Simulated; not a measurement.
**A low-energy model for KCoF3 (cubic perovskite) (Pm-3m): bands, U and J**

How strongly is the local Coulomb interaction screened in KCoF3 (cubic perovskite) (Pm-3m)?

Main program and level: unnamed code; non-magnetic LDA, then constrained RPA, plane waves, PAW.

## Step 1: The structure

Symmetry: Pm-3m, No. 221, cubic system. Conventional cell: a = 3.855 Å, b = 3.855 Å, c = 3.855 Å, α = 90.00°, β = 90.00°, γ = 90.00°. Nearest to K lie 12 F at 2.73 Å. Co has 6 F at 1.93 Å nearest. F has 2 Co at 1.93 Å and 4 K at 2.73 Å nearest. Farther neighbours and most contacts between anions are not listed.

The structure was relaxed with LDA. The structure type comes from a generator and need not be one that this composition takes. The structure was generated from a model, not taken from a measurement. The runs that relaxed it are not among those shown. The program's search for lower electronic states was switched off, so nothing shows that the state found is the lowest. The default PAW set here is soft_2. Its files were made with PBE.

## Step 2: LDA bands and orbital weights

This step: DFT, LDA, plane waves, PAW.

Contents of input.yaml:

```yaml
crystal:
  lattice:
    - [0.0, -3.85522844, 0.0]
    - [0.0, 0.0, 3.85522844]
    - [-3.85522844, 0.0, 0.0]
  atoms:
    - { symbol: K, position: [0.0, 0.0, 0.0] }
    - { symbol: Co, position: [0.5, 0.5, 0.5] }
    - { symbol: F, position: [0.5, 0.5, 0.0] }
    - { symbol: F, position: [0.5, 0.0, 0.5] }
    - { symbol: F, position: [0.0, 0.5, 0.5] }
kpoints:
  mp_grid: { grid: [6, 6, 6] }
  band_path:
    path:
      - [[0.0, 0.0, 0.0], [0.0, 0.5, 0.0], [0.5, 0.5, 0.0], [0.0, 0.0, 0.0], [0.5, 0.5, 0.5], [0.0, 0.5, 0.0]]
      - [[0.5, 0.5, 0.5], [0.5, 0.5, 0.0]]
    npoints: 10
hamiltonian:
  xc: lda
scf:
  occupations: { method: gaussian, width: 0.08 }
  n_extra_bands: 19
  max_iter: 150
  lower_state_search: "off"
output:
  eigenvalues: true
  forces: true
  stress: true
  fatbands: true
  write_density: true
  write_potential: true
  elf: true
  volumetric_format: npy
```

Run with:

```bash
$ dft run input.yaml --threads 4 --pin off --max-ram 9216MiB --backend cpu --events-out ev --progress --plain --runs-dir out
```

Numbers of over 12 decimals in the logs are rounded to 6 here.

The log of the run:

```text
scf.n_extra_bands = 19 over 24 filled bands (N_el = 47.0): the run solves 43 bands
Engine: dft, aarch64-unknown-linux-gnu
Pseudopotentials: kind: paw
Pseudopotential: K, paw, valence charge 9, recommended cutoff 420 eV (normal), K.paw
Pseudopotential: Co, paw, valence charge 17, recommended cutoff 420 eV (normal), Co.paw
Pseudopotential: F, paw, valence charge 7, recommended cutoff 420 eV (normal), F.paw
Functional definition: SPW92
  exchange = slater_x
  correlation = pw_c
Crystal: 5 atoms, lattice volume = 57.299 Å³
Basis set: ecut = 420 eV, 1141 PW (Γ)
Bands: 43, of which v1, the nominal top of the filled ones, is band 24 counted from 1 (23 counted from 0)
Symmetry: 48 space group operations
Space group: Pm-3m (ITA 221), of the structure as read, at distance tolerance 3.9e-5 Å
k-points: 20 of 216
Non-local potential: K, projectors of the file, l = 0: 3, l = 1: 2, l = 2: 2
Non-local potential: Co, projectors of the file, l = 0: 3, l = 1: 2, l = 2: 3, l = 3: 1
Non-local potential: F, projectors of the file, l = 0: 2, l = 1: 2, l = 2: 1
PAW form: soft (Blöchl's): semilocal exchange-correlation on the pseudo side does not see the compensation charge
PAW frozen core: K, regenerated for the run's functional, and the local potential with it (the file was generated under x = pbe(κ = 0.804, μ = 0.219515), c = pbe(β = 0.066725))
PAW frozen core: Co, regenerated for the run's functional, and the local potential with it (the file was generated under x = pbe(κ = 0.804, μ = 0.219515), c = pbe(β = 0.066725))
PAW frozen core: F, regenerated for the run's functional, and the local potential with it (the file was generated under x = pbe(κ = 0.804, μ = 0.219515), c = pbe(β = 0.066725))
PAW one-centre angular grid: K, 110 points (default); XC on 64 Gauss nodes
PAW one-centre angular grid: Co, 590 points (default); XC on 64 Gauss nodes
PAW one-centre angular grid: F, 110 points (default); XC on 64 Gauss nodes
Initial density: superposition of atomic densities (neutral atoms: chi_scale 0, normalization atom), corrected by the library's trained network
Initial wavefunctions: pseudopotential atomic-orbital guess
Functional: x = slater, c = lda
SCF iter   1: F=—  HF=-8942.308108 eV  |F-HF|=—  |Δ(HF+E_count)|=         —  Δρ=2.29e-2  dr2=1.87e-1  ethr=1.77e-3  ⟨swp⟩=5.6  Hψ=3828  notcnv=0  defer=146
preconditioner: auto → LDOS  [metal: Δε(μ)=0.029 eV  Ē_g=22.591 eV  σ=0.080 eV  W_gap=0.20  n_scr=18 (ndim 8)  ℏωp=30.6 eV  f_vac=0.045  D(μ)=5.01/eV (n_scr^D=56)  β→1.0]
SCF iter   2: F=—  HF=-8942.334625 eV  |F-HF|=—  |Δ(HF+E_count)|=   2.65e-2  Δρ=2.93e-2  dr2=2.42e-1  ethr=3.98e-4  ⟨swp⟩=2.5  Hψ=1651  notcnv=0  defer=241
SCF iter   3: F=—  HF=-8942.247591 eV  |F-HF|=—  |Δ(HF+E_count)|=   8.70e-2  Δρ=3.72e-3  dr2=3.90e-3  ethr=3.98e-4  ⟨swp⟩=2.2  Hψ=1110  notcnv=0  defer=241
SCF iter   4: F=—  HF=-8942.246468 eV  |F-HF|=—  |Δ(HF+E_count)|=   1.12e-3  Δρ=9.56e-4  dr2=4.56e-4  ethr=8.30e-6  ⟨swp⟩=2.0  Hψ=1082  notcnv=0  defer=241
SCF iter   5: F=—  HF=-8942.246393 eV  |F-HF|=—  |Δ(HF+E_count)|=   7.58e-5  Δρ=6.27e-4  dr2=1.82e-4  ethr=9.71e-7  ⟨swp⟩=1.1  Hψ=622  notcnv=0  defer=241
SCF iter   6: F=—  HF=-8942.246356 eV  |F-HF|=—  |Δ(HF+E_count)|=   3.65e-5  Δρ=1.40e-4  dr2=9.00e-6  ethr=3.87e-7  ⟨swp⟩=2.0  Hψ=696  notcnv=0  defer=241
SCF iter   7: F=—  HF=-8942.246347 eV  |F-HF|=—  |Δ(HF+E_count)|=   9.28e-6  Δρ=6.34e-5  dr2=1.22e-6  ethr=1.91e-8  ⟨swp⟩=2.2  Hψ=964  notcnv=0  defer=240
SCF iter   8: F=-8942.246347 eV  HF=-8942.246347 eV  |F-HF|=1.70e-8  |Δ(HF+E_count)|=   2.42e-7  Δρ=8.43e-6  dr2=1.96e-8  ethr=2.13e-10  ⟨swp⟩=13.2  Hψ=6513  notcnv=0
SCF 1 converged in 8 iterations: F = -8942.246347 eV  dr2 = 1.96e-8
  greatest PAW one-centre occupation: 1.003 electrons in one spin orbital (limit 2), on the Co atom at site 1 (counted from 0), in its partial waves of l = 1
NSCF: frozen V_eff on 62 k-points
SCF converged after 8 iterations
Free energy (F): -8942.246347 eV
Harris-Foulkes:  -8942.246347 eV  (|F-HF|=1.70e-8)
Internal energy: -8942.229393 eV  (E = F + TS)
E sigma→0 (E₀):  -8942.237870 eV
Entropy (-TS):   -0.016954 eV (-3.391 meV/atom)
Fermi energy:    8.929829 eV
--- Per-component energies (eV) ---
  E_band       = -511.875697
  E_kinetic    = 1319.673252
  E_local      = -6121.786706  (includes V_loc(G=0)·N_el)
  E_nonlocal   = 714.688968
  E_hartree    = 2484.812249
  E_xc         = -522.678337
  E_vxc        = -668.568749  (∫ρ·V_xc dr)
  E_paw        = -2761.225892  (= ΣΔE_a)
  E_vpaw       = -725.510264  (= ΣTr[D̂ρ^β])
  E_aug_tail   = 0.005852  (compensation charges beyond the density's cutoff)
  E_ewald      = -4056.734285
  E_core_change = 1.015506  (= ΣΔE_core)
  E_smearing   = -0.016954  (= −TS)
  E_closure    = -0.000000  (closes the sum)
  Σ components = -8942.246347   (vs F -8942.246347, Δ=0.00e0)
--- Forces (eV/Å), atoms counted from 1 ---
  atom   1  K      0.00000000    -0.00000000    -0.00000000
  atom   2  Co    -0.00000000     0.00000000     0.00000000
  atom   3  F     -0.00000000    -0.00000000     0.00000000
  atom   4  F     -0.00000000     0.00000000     0.00000000
  atom   5  F     -0.00000000     0.00000000    -0.00000000
  max |Σ_I F_I| component: 1.87e-28 eV/Å
--- Stress (GPa, compression-positive) ---
        0.071711      -0.000000       0.000000
        0.000000       0.071711      -0.000000
        0.000000       0.000000       0.071711
  P = ⅓ Tr σ = 0.0717 GPa (0.717 kbar)
--- Band table (eV; the first three rows and the last of 20) ---
  k-point 0: bands = [... 20 lower, 7.7983, 7.7983, 7.7983, 8.3642, 8.3642, 12.1957, 14.6910, 14.6910, ... 15 higher]
  k-point 1: bands = [... 20 lower, 7.8074, 7.9965, 7.9965, 8.3654, 8.7342, 12.7288, 14.9641, 15.0461, ... 15 higher]
  k-point 2: bands = [... 20 lower, 7.8257, 8.3629, 8.3629, 8.3676, 9.2852, 14.0357, 15.5390, 15.7527, ... 15 higher]
  k-point 19: bands = [... 20 lower, 8.9267, 8.9267, 8.9267, 10.7248, 10.7248, 15.2837, 15.2837, 15.2837, ... 15 higher]
```

It took 3.4 s on 4 threads of Arm Neoverse V1, shared host; peak memory 0.38 GiB; 11 s of CPU time.

Reading the cycles: dr2 is the Hartree energy of the density residual (eV), the measure of convergence; HF is the Harris–Foulkes estimate of the energy, which meets the free energy F at convergence.

This step gave:

- pressure: 0.07171 GPa

The electronic bands at the labelled points (eV, zero at the Fermi level):

```
    point  band 21  band 22  band 23  band 24  band 25  band 26  band 27  band 28
        Γ    -1.13    -1.13    -1.13    -0.57    -0.57     3.27     5.76     5.76
  halfway    -1.11    -0.75    -0.75    -0.56     0.10     4.40     6.32     6.48
        X    -1.09    -0.56    -0.39    -0.39     0.57     6.18     6.83     6.92
  halfway    -0.73    -0.39    -0.23    -0.21     1.15     6.90     6.94     7.59
        M    -0.39    -0.39    -0.10    -0.03     1.79     6.99     7.71     8.97
  halfway    -0.75    -0.72    -0.50    -0.27     0.61     5.23     6.79     7.17
        Γ    -1.13    -1.13    -1.13    -0.57    -0.57     3.27     5.76     5.76
  halfway    -0.51    -0.48    -0.48     0.61     0.61     5.75     7.36     7.36
        R     0.00     0.00     0.00     1.79     1.79     6.35     6.35     6.35
  halfway    -0.48    -0.23    -0.21     0.59     1.29     6.86     7.09     7.64
        X    -1.09    -0.56    -0.39    -0.39     0.57     6.18     6.83     6.92
jump to R     0.00     0.00     0.00     1.79     1.79     6.35     6.35     6.35
  halfway    -0.21    -0.21    -0.01     0.89     1.79     6.69     7.20     7.20
        M    -0.39    -0.39    -0.10    -0.03     1.79     6.99     7.71     8.97
```

Of the projections kept (Co 3d, F 2p), the largest for each band there; the rest of the weight can lie on other orbitals:

```
point     band 21     band 22     band 23     band 24     band 25    band 26    band 27    band 28
    Γ  Co 3d 0.99  Co 3d 0.99  Co 3d 0.99  Co 3d 0.95  Co 3d 0.95          -          -          -
    X  Co 3d 0.99  Co 3d 0.95  Co 3d 0.89  Co 3d 0.89  Co 3d 0.78  F 2p 0.08  F 2p 0.10  F 2p 0.01
    M  Co 3d 0.89  Co 3d 0.89  Co 3d 0.88  Co 3d 0.88  Co 3d 0.71  F 2p 0.09  F 2p 0.02  F 2p 0.01
    Γ  Co 3d 0.99  Co 3d 0.99  Co 3d 0.99  Co 3d 0.95  Co 3d 0.95          -          -          -
    R  Co 3d 0.87  Co 3d 0.87  Co 3d 0.87  Co 3d 0.71  Co 3d 0.71          -          -          -
    X  Co 3d 0.99  Co 3d 0.95  Co 3d 0.89  Co 3d 0.89  Co 3d 0.78  F 2p 0.08  F 2p 0.10  F 2p 0.01
```

ELF in the ac plane at fractional y = 0.500, with atoms of Co and F within 0.2 Å of it. It is the smooth field of the valence electrons, not physical close to the nuclei.

Ten even steps from '0' (0.01) to '9' (0.98), each cell a mean:
```
00036876785200
00014777763000
21001344421002
65200100100135
87511233310268
77721478731477
46731599830476
67721489730477
88621345421378
76310111110146
42001223210013
00003677752000
00026876775100
00047864786200
```
Columns run along a (3.9 Å), rows up along c (3.9 Å). Atoms in or near the plane, at fractional coordinates: Co at (0.50, 0.50), F at (0.50, 0.00), F at (0.00, 0.50).

Valence density in the ac plane at fractional y = 0.500, with atoms of Co and F within 0.2 Å of it. It is the smooth field of the valence electrons, not physical close to the nuclei.

Ten steps, logarithmic in the rise over the least value, from '_' (0 e/Å³) to '@' (47 e/Å³), each cell a mean:
```
________..==++**++--..______
________..::====--::________
__________..::::....________
....______....::....______..
----......::======::....::--
**++--..::++##%%##==....--++
##**--..::**%%@@%%==::::==**
**++--..::++%%%%##==..::==++
==--::....--++**++::....::==
::....____..::::::..____....
__________..........________
________..::------..________
________..--++**++--..______
________::==**##**--..______
```
Columns run along a (3.9 Å), rows up along c (3.9 Å). Atoms in or near the plane, at fractional coordinates: Co at (0.50, 0.50), F at (0.50, 0.00), F at (0.00, 0.50).

## Step 3: Constrained RPA: Co d, bands v4 to c1, 4×4×4 mesh, medium accuracy

Constrained RPA screens the interaction with every transition except those inside the target bands, which a later many-body model would treat itself.

This step: constrained RPA on LDA, plane waves, PAW.

input.yaml, the sections that differ from step 2:

```yaml
kpoints:
  mp_grid: { grid: [6, 6, 6] }
output:
  crpa:
    kmesh: [4, 4, 4]
    target_bands: [v4, c1]
    projections: [{ species: Co, l: d, shell: 3 }]
  local_orbitals:
    kmesh: [8, 8, 8]
    orbitals: [{ species: Co, l: d, shell: 3 }]
    window: { bands: [v4, c1] }
    seedname: lo
# crystal, hamiltonian, scf: as in step 2
```

The log of the run:

```text
[...]
Crystal: 5 atoms, lattice volume = 57.299 Å³
Basis set: ecut = 420 eV, 1141 PW (Γ)
Bands: 43, of which v1, the nominal top of the filled ones, is band 24 counted from 1 (23 counted from 0)
Symmetry: 48 space group operations
[...]
k-points: 20 of 216
[...]
SCF iter   1: F=—  HF=-8942.308104 eV  |F-HF|=—  |Δ(HF+E_count)|=         —  Δρ=2.29e-2  dr2=1.87e-1  ethr=1.77e-3  ⟨swp⟩=5.6  Hψ=3828  notcnv=0  defer=147
[...]
SCF iter   8: F=-8942.246347 eV  HF=-8942.246347 eV  |F-HF|=1.73e-8  |Δ(HF+E_count)|=   2.42e-7  Δρ=8.49e-6  dr2=1.98e-8  ethr=2.13e-10  ⟨swp⟩=8.4  Hψ=4375  notcnv=0
SCF 1 converged in 8 iterations: F = -8942.246347 eV  dr2 = 1.98e-8
[...]
NSCF: frozen V_eff on 38 k-points
[...]
cRPA screening: q 1/64
cRPA screening: q 2/64
cRPA screening: q 8/64 (q-point 3)
cRPA screening: q 11/64 (q-point 6)
cRPA screening: q 23/64 (q-point 7)
cRPA screening: q 35/64 (q-point 11)
cRPA screening: q 38/64 (q-point 22)
cRPA screening: q 46/64 (q-point 23)
cRPA screening: q 58/64 (q-point 27)
cRPA screening: q 64/64 (q-point 43)
SCF converged after 8 iterations
Free energy (F): -8942.246347 eV
[...]
Internal energy: -8942.229393 eV  (E = F + TS)
E sigma→0 (E₀):  -8942.237870 eV
Entropy (-TS):   -0.016954 eV (-3.391 meV/atom)
Fermi energy:    8.929829 eV
[...]
--- Band table (eV; the first three rows and the last of 20) ---
  k-point 0: bands = [... 20 lower, 7.7983, 7.7983, 7.7983, 8.3642, 8.3642, 12.1957, 14.6910, 14.6910, ... 15 higher]
  k-point 1: bands = [... 20 lower, 7.8074, 7.9965, 7.9965, 8.3654, 8.7342, 12.7288, 14.9641, 15.0461, ... 15 higher]
  k-point 2: bands = [... 20 lower, 7.8257, 8.3629, 8.3629, 8.3676, 9.2852, 14.0357, 15.5390, 15.7527, ... 15 higher]
  k-point 19: bands = [... 20 lower, 8.9267, 8.9267, 8.9267, 10.7248, 10.7248, 15.2837, 15.2837, 15.2837, ... 15 higher]
--- cRPA (band scheme, projected local orbitals): target bands 21..25 (1-based), 5 Wannier function(s), 4×4×4 mesh, 50 bands' worth read of 55 solved, ecut_chi 136.0 eV, v(q+G=0) probe_charge, pair densities all_electron ---
  bands read: the sum over 50 bands ends inside a degenerate multiplet in 1 slot, whose members it reads at an even weight; the widest, k=42: bands 49 to 51 (counted from 1) at 2/3 each
  χ-basis size per q: N_G = 196..216
  window electrons = 7.0000, filled by tetrahedron_uncorrected; constrained ε̄⁻¹(q = 0, 0) head = 0.407944; min gauge Gram eig = 0.7069
  Kanamori averages over each shell's own Wannier functions (sites counted from 0, functions from 1):
    Site 1, 3D, 5 of 5 d orbitals (Wannier functions 1, 2, 3, 4, 5; wannier90's mr 1, 2, 3, 4, 5):
      screened: U = 7.7420 eV, U' = 6.4869 eV, J = 0.6332 eV
      screened d-shell averages: U_bar = F0 = 6.7379 eV, J_bar = 0.8843 eV
      screened, to within: U = 2.3e-2 eV, U' = 2.3e-2 eV, J = 1.0e-3 eV
      screened d-shell averages, to within: U_bar = 2.1e-2 eV, J_bar = 1.4e-3 eV
      bare: V = 22.5828 eV, V' = 21.0193 eV, J = 0.7617 eV
      bare d-shell averages: V_bar = F0 = 21.3320 eV, J_bar = 1.0744 eV
  Hermiticity witness max|P − P†| over intra, direct and exchange elements: 8.88e-15 eV (screened), 3.55e-15 eV (bare)
  Reality witness max|Im| over intra, direct and exchange elements: 1.14e-18 eV (screened), 6.55e-18 eV (bare)
```

The job ended after 69 s (4 threads; peak memory 0.55 GiB).

Numbers from this step:

```
U                                                 : 7.742 eV
U prime (inter-orbital)                           : 6.487 eV
J                                                 : 0.6332 eV
bare V                                            : 22.58 eV
bare J                                            : 0.7617 eV
stated bound on U                                 : 0.02248 eV
U over bare V                                     : 0.3428
electrons in the window                           : 7.000
head of the constrained inverse dielectric matrix : 0.4079
least eigenvalue of the projection's overlap      : 0.7069
target functions                                  : 5
bands in the sums                                 : 50
r.m.s. miss of the model bands                    : 5.79e-5 eV
width of the target bands                         : 2.927 eV
weight of the projected orbitals in the window    : 0.8777
```

On the Co d shell, screening brings the on-site interaction from 22.6 eV down to U = 7.74 eV.

Kanamori averages over each shell's functions. Crpa shells, by row:

```
site  element  shell  orbitals  U (eV)  U' (eV)  J (eV)  bare V (eV)  bare V' (eV)  bare J (eV)  bound on U (eV)
   2       Co     3D         5   7.742    6.487  0.6332        22.58         21.02       0.7617          0.02248
```

Density-density elements U_iijj, eV. U matrix, by row:

```
   orbital  Co2 dz2  Co2 dxz  Co2 dyz  Co2 dx2-y2  Co2 dxy
   Co2 dz2    7.582    6.705    6.705       6.099     6.21
   Co2 dxz    6.705    7.848     6.51       6.375     6.51
   Co2 dyz    6.705     6.51    7.848       6.375     6.51
Co2 dx2-y2    6.099    6.375    6.375       7.582     6.87
   Co2 dxy     6.21     6.51     6.51        6.87    7.848
```

Exchange elements U_ijji, eV. J matrix, by row:

```
   orbital  Co2 dz2  Co2 dxz  Co2 dyz  Co2 dx2-y2  Co2 dxy
   Co2 dz2        -    0.504    0.504       0.742    0.764
   Co2 dxz    0.504        -    0.683       0.677    0.683
   Co2 dyz    0.504    0.683        -       0.677    0.683
Co2 dx2-y2    0.742    0.677    0.677           -    0.417
   Co2 dxy    0.764    0.683    0.683       0.417        -
```

Projected local orbitals of the target window. Electronic bands along the path, in eV, zero at the Fermi level; # counts the bands kept:

```
    point     #1     #2     #3     #4     #5
        Γ  -1.13  -1.13  -1.13  -0.57  -0.57
  halfway  -1.11  -0.75  -0.75  -0.56   0.10
        X  -1.09  -0.56  -0.39  -0.39   0.57
  halfway  -0.73  -0.39  -0.23  -0.21   1.15
        M  -0.39  -0.39  -0.10  -0.03   1.79
  halfway  -0.75  -0.72  -0.50  -0.27   0.61
        Γ  -1.13  -1.13  -1.13  -0.57  -0.57
  halfway  -0.51  -0.48  -0.48   0.61   0.61
        R   0.00   0.00   0.00   1.79   1.79
  halfway  -0.48  -0.23  -0.21   0.59   1.29
        X  -1.09  -0.56  -0.39  -0.39   0.57
jump to R   0.00   0.00   0.00   1.79   1.79
  halfway  -0.21  -0.21  -0.01   0.89   1.79
        M  -0.39  -0.39  -0.10  -0.03   1.79
```

The same for Kohn-Sham, solved directly:

```
point     #1     #2     #3     #4     #5
    Γ  -1.13  -1.13  -1.13  -0.57  -0.57
    X  -1.09  -0.56  -0.39  -0.39   0.57
    M  -0.39  -0.39  -0.10  -0.03   1.79
    Γ  -1.13  -1.13  -1.13  -0.57  -0.57
    R   0.00   0.00   0.00   1.79   1.79
    X  -1.09  -0.56  -0.39  -0.39   0.57
    R   0.00   0.00   0.00   1.79   1.79
    M  -0.39  -0.39  -0.10  -0.03   1.79
```

The first set of electronic bands as a text plot (rows in eV):

```
    1.7 |             ***                    *****        *******
    1.6 |                *                        *
    1.5 |            *                      *    * *
    1.4 |           *                                      *
    1.2 |                 *                *      * *
    1.1 |                                            *      *
    1.0 |          *       **            **        *
    0.9 |                                             *      *
    0.8 |         *                                    *
    0.6 |        *           *          *           *   *
    0.5 |      **                                        *
    0.4 |     *
    0.3 |    *                *        *             *        *
    0.1 |   *                                                  *
    0.0 |              *                     ****         *******
   -0.1 |            ******    *     **     *    ***  *    **   *
   -0.2 |  *        *     ****             *      ****       *
   -0.3 |       ********   ** * *   *    **        * *****    ***
   -0.5 | *    *      * ***  * *** *    *           *   *
   -0.6 |*********  **    ***    **                      *
   -0.7 |   *                **        *             *
   -0.8 |          *          **     **               *
   -0.9 |  *      *            **   *                  *
   -1.1 |*********              ****                    **
         Γ      X      M          Γ            R        X|R     M
```

Onsite levels, by row:

```
   orbital  level less Fermi level (eV)
   Co2 dz2                        0.535
   Co2 dxz                      -0.4797
   Co2 dyz                      -0.4797
Co2 dx2-y2                        0.535
   Co2 dxy                      -0.4797
```

Largest distinct elements between sites. Hoppings, by row:

```
      from          to     cell  distance (Å)   t (eV)
   Co2 dz2     Co2 dz2    0 1 0         3.855  -0.3878
Co2 dx2-y2  Co2 dx2-y2    0 0 1         3.855  -0.2915
Co2 dx2-y2     Co2 dz2   0 0 -1         3.855   0.1669
   Co2 dxy     Co2 dxy    1 0 0         3.855  -0.1334
   Co2 dz2     Co2 dz2   -1 0 0         3.855  -0.0988
Co2 dx2-y2  Co2 dx2-y2   -1 0 1         5.452   0.0359
   Co2 dz2     Co2 dz2   0 -1 1         5.452   0.0237
   Co2 dyz     Co2 dyz  -1 -1 0         5.452  -0.0215
   Co2 dz2     Co2 dz2   0 -2 0          7.71  -0.0214
Co2 dx2-y2  Co2 dx2-y2   -2 0 0          7.71  -0.0161
   Co2 dxy     Co2 dz2    1 0 1         5.452  -0.0131
   Co2 dyz  Co2 dx2-y2    1 1 0         5.452   0.0113
```

(Continued in part 2 of 2.)

[Paths, hosts, dates, memory and timing lines, banners, echoed tables and standing remarks are left out of the program output.]

[Logs are printed without paths, hosts, clocks, repeated set-up lines and the standing remarks that a program may print on its own settings, such as how far it seeks lower states.]

[Runs of the session that timed out or met a known fault of the program may be left out.]

[Hosts, paths, dates, database ids (printed as entryN), source tags and the programs' standing remarks are cut or masked in the printed files.]
